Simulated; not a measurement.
# Stretching the linear Pd chain, part 2 of 3

Wanted: energy, moment and open channels of the linear Pd chain from 12 % compression to 30 % stretch.

DFT PBE, plane waves, PAW; relaxation of a chain's period (the session's first sound run).

So far, absolute moment (μB): step 2 (relaxing the period) 0.270.

## Step 3: The chain at a fixed length, period over the relaxed period 0.88, k-mesh 1×1×38

This step: DFT PBE, plane waves, PAW; channels and complex bands of a perfect chain.

The period is set to 0.88 times the relaxed one: shorter bonds widen the bands.

The cell differs from the one that the last finished run ended in (c 2.418 → 2.128 Å).

File input.yaml:

```yaml
crystal:
  lattice:
    - [7.5, 0.0, 0.0]
    - [0.0, 7.5, 0.0]
    - [0.0, 0.0, 2.1277944965]
  atoms:
    - { symbol: Pd, position: [0.5, 0.5, 0.0], spin: 0.24 }
magnetization:
  spin_polarized: true
kpoints:
  mp_grid: { grid: [1, 1, 38] }
scf:
  occupations: { method: fermi_dirac, width: 0.05 }
hamiltonian:
  xc: pbe
output:
  transmission:
    e_range: [-2, 2]
    de: 0.035
    kmesh: [1, 1]
    reduced_basis: true
    leads: [[0, 0]]
  stress: true
```

Launch:

```sh
dft run input.yaml --threads 4 --pin off --max-ram 8192MiB --backend cpu --events-out ev --progress --plain --runs-dir out
```

Numbers of over 12 decimals in the logs are rounded to 6 here.

The program printed:

```text
[...]
Crystal: 1 atoms, lattice volume = 119.688 Å³
Basis set: ecut = 420 eV, 2351 PW (Γ)
Bands: 14, of which v1, the nominal top of the filled ones, is band 9 counted from 1 (8 counted from 0)
Symmetry: 16 space group operations
[...]
k-points: 20 of 38
[...]
Starting moments: Σ|m| = 0.24 μB on 1 of 1 site
[...]
SCF iter   1: F=—  HF=-6971.133679 eV  |F-HF|=—  |Δ(HF+E_count)|=         —  Δρ=3.49e-2 (↑3.49e-2 ↓2.81e-2)  dr2=6.09e0  dr2_m=2.27e-2  M=0.067 μB ∫|m|=0.069 μB  β_m=0.30  ethr=3.10e-3  ⟨swp⟩=4.7  Hψ=2842  notcnv=0
[...]
SCF iter  14: F=-6969.845449 eV  HF=-6969.845449 eV  |F-HF|=9.09e-13  |Δ(HF+E_count)|=  3.18e-11  Δρ=1.59e-8 (↑1.06e-8 ↓1.59e-8)  dr2=1.38e-13  dr2_m=1.60e-13  M=0.000 μB ∫|m|=0.000 μB  ethr=1.00e-12  ⟨swp⟩=2.0  Hψ=1043  notcnv=0
SCF 1 converged in 14 iterations: F = -6969.845449 eV  dr2 = 1.38e-13
[...]
WARN: the starting moments were not kept: the SCF closed with an absolute magnetisation of 4.2e-7 μB, where they sum to 0.24 μB in size (1 site). That is at most 0.1 of that sum. Measured as dr2_m measures the in/out step, that magnetisation stands 3.8e-14 eV from none, at or under the dr2_threshold of 1.0e-7 eV: it is no larger than a step whose dr2_m would equal this threshold. The system may hold no moment; this S [...]
transmission: 6 of 36 steps passed
transmission: 9 of 36 steps passed
[...]
transmission: 36 of 36 steps passed
SCF converged after 14 iterations
Magnetization: 0.0000 μB (9.0000 up, 9.0000 down)
Absolute magnetization: 0.0000 μB (∫|ρ↑−ρ↓|, with the PAW one-centre terms)
[...]
Per-site moments (μB) at R_I (Å): [(3.609365385952825e-10, 0.877715)]
Free energy (F): -6969.845449 eV
[...]
Internal energy: -6969.837699 eV  (E = F + TS)
E sigma→0 (E₀):  -6969.841574 eV
Entropy (-TS):   -0.007750 eV (-7.750 meV/atom)
Fermi energy:    -2.135755 eV
[...]
--- Stress (GPa, compression-positive) ---
       -0.142580       0.000000       0.000000
        0.000000      -0.142580       0.000000
        0.000000       0.000000      13.696235
  P = ⅓ Tr σ = 4.4704 GPa (44.704 kbar)
--- Band table (eV; the first three rows and the last of 40) ---
  k-point 0 ↑: bands = [... 5 lower, -4.6819, -4.6785, -3.6052, -1.6310, -1.6310, 0.8779, 0.8779, 2.7403, ... 1 higher]
  k-point 1 ↑: bands = [... 5 lower, -4.6733, -4.6699, -3.5846, -1.7214, -1.7214, 0.9467, 0.9467, 2.7628, ... 1 higher]
  k-point 2 ↑: bands = [... 5 lower, -4.6478, -4.6445, -3.5228, -1.9672, -1.9672, 1.1307, 1.1307, 2.8302, ... 1 higher]
  k-point 19 ↓: bands = [... 5 lower, -7.5140, -3.2820, -3.2815, -1.6569, 4.3902, 8.6001, 9.2397, 9.2397, ... 1 higher]
--- Transmission ---
  basis      : 497 plane waves across, 3 finite elements along
  points     : 1, standing for a mesh of 1 x 1
  filling    : by the input's occupations and mesh, since the crystals that have channels conduct as metals do. If one of these is a semiconductor, that mesh has misplaced its level
  energies   : 115 from -2.000000 to 1.990000 eV about the Fermi level, 0.035000 eV apart; the leads are filled to 0.000000 eV, and channels, transmission and decay are at -0.005000 eV
  crystal 0  : Pd1, at the sites [0, 0], period 2.1278 Å: whole cells are its period
    offset         : up to 0.0000 Å between an atom of the period and one for which it stands
    filled         : 8.7 meV under the level at which it is neutral
    channels       : 4.000000e0 up, 4.000000e0 down
    conductance    : 5.5098e14 S/m² at 300 K; may be off by some 0.0 % by where its bands' edges are placed, 0.0 % from the distance to neutral
```

Wall time 17 s (4 threads of Arm Neoverse V2, shared host); peak memory 0.42 GiB.

Reading the cycles: dr2 is the Hartree energy of the density residual (eV), the measure of convergence; HF is the Harris–Foulkes estimate of the energy, which meets the free energy F at convergence.

Numbers from this step:

```
energy at zero smearing                                   : -6969.8416 eV
channels at the energy nearest the Fermi level, spin up   : 4
channels at the energy nearest the Fermi level, spin down : 4
conductance of the lead as this run defines it            : 4.000 G₀
band gap                                                  : 0 eV
```

The open channels of the lead by energy, zero at the Fermi level:

| energy (eV) | spin up | spin down |
| --- | --- | --- |
| -2.000 | 5 | 5 |
| -1.790 | 5 | 5 |
| -1.615 | 5 | 5 |
| -1.405 | 6 | 6 |
| -1.195 | 6 | 6 |
| -0.985 | 4 | 4 |
| -0.810 | 4 | 4 |
| -0.600 | 4 | 4 |
| -0.390 | 4 | 4 |
| -0.215 | 4 | 4 |
| -0.005 | 4 | 4 |
| 0.205 | 4 | 4 |
| 0.415 | 4 | 4 |
| 0.590 | 1 | 1 |
| 0.800 | 1 | 1 |
| 1.010 | 1 | 1 |
| 1.185 | 1 | 1 |
| 1.395 | 1 | 1 |
| 1.605 | 1 | 1 |
| 1.815 | 1 | 1 |

At the computed energy nearest the Fermi level there are 4 spin-up and 4 spin-down channels, and the thermal average gives 4.00 G₀.

## Step 4: The chain at a fixed length, period over the relaxed period 0.92, k-mesh 1×1×36

The period is set to 0.92 times the relaxed one: shorter bonds widen the bands.

The cell differs from the one that the last finished run ended in (c 2.128 → 2.225 Å).

Edit input.yaml of step 3 so:

```diff
@@ -4,3 +4,3 @@
     - [0.0, 7.5, 0.0]
-    - [0.0, 0.0, 2.1277944965]
+    - [0.0, 0.0, 2.2245124282]
   atoms:
@@ -10,3 +10,3 @@
 kpoints:
-  mp_grid: { grid: [1, 1, 38] }
+  mp_grid: { grid: [1, 1, 36] }
 scf:
```

The program printed:

```text
[...]
Crystal: 1 atoms, lattice volume = 125.129 Å³
Basis set: ecut = 420 eV, 2463 PW (Γ)
Bands: 14, of which v1, the nominal top of the filled ones, is band 9 counted from 1 (8 counted from 0)
Symmetry: 16 space group operations
[...]
k-points: 19 of 36
[...]
Starting moments: Σ|m| = 0.24 μB on 1 of 1 site
[...]
--- Transmission ---
  basis      : 497 plane waves across, 3 finite elements along
  points     : 1, standing for a mesh of 1 x 1
[...]
crystal 0  : Pd1, at the sites [0, 0], period 2.2245 Å: whole cells are its period
[...]
filled         : 5.6 meV over the level at which it is neutral
    channels       : 4.000000e0 up, 4.000000e0 down
[...]
[key lines of the parts left out:]
SCF converged after 15 iterations
Magnetization: -0.0000 μB (9.0000 up, 9.0000 down)
Free energy (F): -6970.186353 eV
Fermi energy:    -2.350731 eV
P = ⅓ Tr σ = 2.1921 GPa (21.921 kbar)
```

The job ended after 16 s (4 threads; peak memory 0.42 GiB; 53 s of CPU time).

At the computed energy nearest the Fermi level there are 4 spin-up and 4 spin-down channels, and the thermal average gives 4.00 G₀.

## Step 5: The chain at a fixed length, period over the relaxed period 0.96, k-mesh 1×1×35

The period is set to 0.96 times the relaxed one: shorter bonds widen the bands.

The cell differs from the one that the last finished run ended in (c 2.225 → 2.321 Å).

Edit input.yaml of step 4 so:

```diff
@@ -4,3 +4,3 @@
     - [0.0, 7.5, 0.0]
-    - [0.0, 0.0, 2.2245124282]
+    - [0.0, 0.0, 2.3212303599]
   atoms:
@@ -10,3 +10,3 @@
 kpoints:
-  mp_grid: { grid: [1, 1, 36] }
+  mp_grid: { grid: [1, 1, 35] }
 scf:
```

The program printed:

```text
[...]
Crystal: 1 atoms, lattice volume = 130.569 Å³
Basis set: ecut = 420 eV, 2527 PW (Γ)
Bands: 14, of which v1, the nominal top of the filled ones, is band 9 counted from 1 (8 counted from 0)
Symmetry: 16 space group operations
[...]
k-points: 18 of 35
[...]
Starting moments: Σ|m| = 0.24 μB on 1 of 1 site
[...]
--- Transmission ---
  basis      : 497 plane waves across, 3 finite elements along
  points     : 1, standing for a mesh of 1 x 1
[...]
crystal 0  : Pd1, at the sites [0, 0], period 2.3212 Å: whole cells are its period
[...]
filled         : 2.3 meV over the level at which it is neutral
    channels       : 4.000000e0 up, 4.000000e0 down
[...]
[key lines of the parts left out:]
SCF converged after 14 iterations
Magnetization: -0.0000 μB (9.0000 up, 9.0000 down)
Free energy (F): -6970.339650 eV
Fermi energy:    -2.515579 eV
P = ⅓ Tr σ = 0.7656 GPa (7.656 kbar)
```

Wall time 15 s (4 threads); peak memory 0.4 GiB; 51 s of CPU time.

At the computed energy nearest the Fermi level there are 4 spin-up and 4 spin-down channels, and the thermal average gives 4.00 G₀.

## Step 6: At a set period, period over the relaxed period 1, k-mesh 1×1×34

The period is set to 1.0 times the relaxed one, as the point of reference.

Edit input.yaml of step 5 so:

```diff
@@ -4,3 +4,3 @@
     - [0.0, 7.5, 0.0]
-    - [0.0, 0.0, 2.3212303599]
+    - [0.0, 0.0, 2.4179482915]
   atoms:
@@ -10,3 +10,3 @@
 kpoints:
-  mp_grid: { grid: [1, 1, 35] }
+  mp_grid: { grid: [1, 1, 34] }
 scf:
```

The program printed:

```text
[...]
Crystal: 1 atoms, lattice volume = 136.010 Å³
Basis set: ecut = 420 eV, 2633 PW (Γ)
Bands: 14, of which v1, the nominal top of the filled ones, is band 9 counted from 1 (8 counted from 0)
Symmetry: 16 space group operations
[...]
k-points: 18 of 34
[...]
Starting moments: Σ|m| = 0.24 μB on 1 of 1 site
[...]
--- Transmission ---
  basis      : 497 plane waves across, 3 finite elements along
  points     : 1, standing for a mesh of 1 x 1
[...]
crystal 0  : Pd1, at the sites [0, 0], period 2.4179 Å: whole cells are its period
[...]
filled         : 6.7 meV under the level at which it is neutral
    channels       : 4.000000e0 up, 4.000000e0 down
[...]
[key lines of the parts left out:]
SCF converged after 14 iterations
Magnetization: 0.1847 μB (9.0923 up, 8.9077 down)
Free energy (F): -6970.378014 eV
Fermi energy:    -2.652138 eV
P = ⅓ Tr σ = -0.1006 GPa (-1.006 kbar)
```

It took 16 s on 4 threads; peak memory 0.4 GiB.

At the computed energy nearest the Fermi level there are 4 spin-up and 4 spin-down channels, and the thermal average gives 3.98 G₀.

## Step 7: At a set period, period over the relaxed period 1.04, k-mesh 1×1×32

The period is set to 1.04 times the relaxed one: longer bonds narrow the bands.

The cell differs from the one that the last finished run ended in (c 2.418 → 2.515 Å).

Edit input.yaml of step 6 so:

```diff
@@ -4,3 +4,3 @@
     - [0.0, 7.5, 0.0]
-    - [0.0, 0.0, 2.4179482915]
+    - [0.0, 0.0, 2.5146662232]
   atoms:
@@ -10,3 +10,3 @@
 kpoints:
-  mp_grid: { grid: [1, 1, 34] }
+  mp_grid: { grid: [1, 1, 32] }
 scf:
```

The program printed:

```text
[...]
Crystal: 1 atoms, lattice volume = 141.450 Å³
Basis set: ecut = 420 eV, 2769 PW (Γ)
Bands: 14, of which v1, the nominal top of the filled ones, is band 9 counted from 1 (8 counted from 0)
Symmetry: 16 space group operations
[...]
k-points: 17 of 32
[...]
Starting moments: Σ|m| = 0.24 μB on 1 of 1 site
[...]
--- Transmission ---
  basis      : 497 plane waves across, 4 finite elements along
  points     : 1, standing for a mesh of 1 x 1
[...]
crystal 0  : Pd1, at the sites [0, 0], period 2.5147 Å: whole cells are its period
[...]
filled         : 12.8 meV over the level at which it is neutral
    channels       : 1.000000e0 up, 4.000000e0 down
[...]
[key lines of the parts left out:]
SCF converged after 16 iterations
Magnetization: 0.6989 μB (9.3494 up, 8.6506 down)
Free energy (F): -6970.359296 eV
Fermi energy:    -2.710518 eV
P = ⅓ Tr σ = -0.4807 GPa (-4.807 kbar)
```

Elapsed: 25 s, on 4 threads; peak memory 0.47 GiB.

At the computed energy nearest the Fermi level there are 1 spin-up and 4 spin-down channels, and the thermal average gives 2.52 G₀. The change of length costs 0.015 eV a cell and leaves an absolute moment of 0.70 μB a cell.

Between step 3 and this run (period over the relaxed period 1.04 and k-mesh 1×1×32) the value for the conductance of the lead as this run defines it moves from 4.00 G₀ to 2.52 G₀ (-37 %).

## Step 8: The chain at a fixed length, period over the relaxed period 1.08, k-mesh 1×1×31

The period is set to 1.08 times the relaxed one: longer bonds narrow the bands.

The cell differs from the one that the last finished run ended in (c 2.515 → 2.611 Å).

Edit input.yaml of step 7 so:

```diff
@@ -4,3 +4,3 @@
     - [0.0, 7.5, 0.0]
-    - [0.0, 0.0, 2.5146662232]
+    - [0.0, 0.0, 2.6113841549]
   atoms:
@@ -10,3 +10,3 @@
 kpoints:
-  mp_grid: { grid: [1, 1, 32] }
+  mp_grid: { grid: [1, 1, 31] }
 scf:
```

The program printed:

```text
[...]
Crystal: 1 atoms, lattice volume = 146.890 Å³
Basis set: ecut = 420 eV, 2897 PW (Γ)
Bands: 14, of which v1, the nominal top of the filled ones, is band 9 counted from 1 (8 counted from 0)
Symmetry: 16 space group operations
[...]
k-points: 16 of 31
[...]
Starting moments: Σ|m| = 0.24 μB on 1 of 1 site
[...]
--- Transmission ---
  basis      : 497 plane waves across, 4 finite elements along
  points     : 1, standing for a mesh of 1 x 1
[...]
crystal 0  : Pd1, at the sites [0, 0], period 2.6114 Å: whole cells are its period
[...]
filled         : 3.5 meV over the level at which it is neutral
    channels       : 1.000000e0 up, 4.000000e0 down
[...]
[key lines of the parts left out:]
SCF converged after 13 iterations
Magnetization: 0.7075 μB (9.3538 up, 8.6462 down)
Free energy (F): -6970.299518 eV
Fermi energy:    -2.747280 eV
P = ⅓ Tr σ = -0.8211 GPa (-8.211 kbar)
```

The job ended after 22 s (4 threads; peak memory 0.45 GiB).

At the computed energy nearest the Fermi level there are 1 spin-up and 4 spin-down channels, and the thermal average gives 2.50 G₀. The change of length costs 0.076 eV a cell and leaves an absolute moment of 0.71 μB a cell.

Between step 3 and this run (period over the relaxed period 1.08 and k-mesh 1×1×31) the value for the conductance of the lead as this run defines it moves from 4.00 G₀ to 2.50 G₀ (-37 %).

## Step 9: The chain at a fixed length, period over the relaxed period 1.13, k-mesh 1×1×30

The period is set to 1.13 times the relaxed one: longer bonds narrow the bands.

The cell differs from the one that the last finished run ended in (c 2.611 → 2.732 Å).

Edit input.yaml of step 8 so:

```diff
@@ -4,3 +4,3 @@
     - [0.0, 7.5, 0.0]
-    - [0.0, 0.0, 2.6113841549]
+    - [0.0, 0.0, 2.7322815694]
   atoms:
@@ -10,3 +10,3 @@
 kpoints:
-  mp_grid: { grid: [1, 1, 31] }
+  mp_grid: { grid: [1, 1, 30] }
 scf:
```

The program printed:

```text
[...]
Crystal: 1 atoms, lattice volume = 153.691 Å³
Basis set: ecut = 420 eV, 3057 PW (Γ)
Bands: 14, of which v1, the nominal top of the filled ones, is band 9 counted from 1 (8 counted from 0)
Symmetry: 16 space group operations
[...]
k-points: 16 of 30
[...]
Starting moments: Σ|m| = 0.24 μB on 1 of 1 site
[...]
--- Transmission ---
  basis      : 497 plane waves across, 4 finite elements along
  points     : 1, standing for a mesh of 1 x 1
[...]
crystal 0  : Pd1, at the sites [0, 0], period 2.7323 Å: whole cells are its period
[...]
filled         : 0.3 meV over the level at which it is neutral
    channels       : 1.000000e0 up, 4.000000e0 down
[...]
[key lines of the parts left out:]
SCF converged after 12 iterations
Magnetization: 0.6977 μB (9.3488 up, 8.6512 down)
Free energy (F): -6970.190213 eV
Fermi energy:    -2.761329 eV
P = ⅓ Tr σ = -1.0120 GPa (-10.120 kbar)
```

It took 23 s on 4 threads; peak memory 0.44 GiB; 78 s of CPU time.

At the computed energy nearest the Fermi level there are 1 spin-up and 4 spin-down channels, and the thermal average gives 2.50 G₀. The change of length costs 0.187 eV a cell and leaves an absolute moment of 0.70 μB a cell.

Between step 3 and this run (period over the relaxed period 1.13 and k-mesh 1×1×30) the value for the conductance of the lead as this run defines it moves from 4.00 G₀ to 2.50 G₀ (-38 %).

[end of part 2 of 3]

[Logs are printed without paths, hosts, clocks, repeated set-up lines and the standing remarks that a program may print on its own settings, such as how far it seeks lower states.]

[Hosts, paths, dates, database ids (printed as entryN), source tags and the programs' standing remarks are cut or masked in the printed files.]
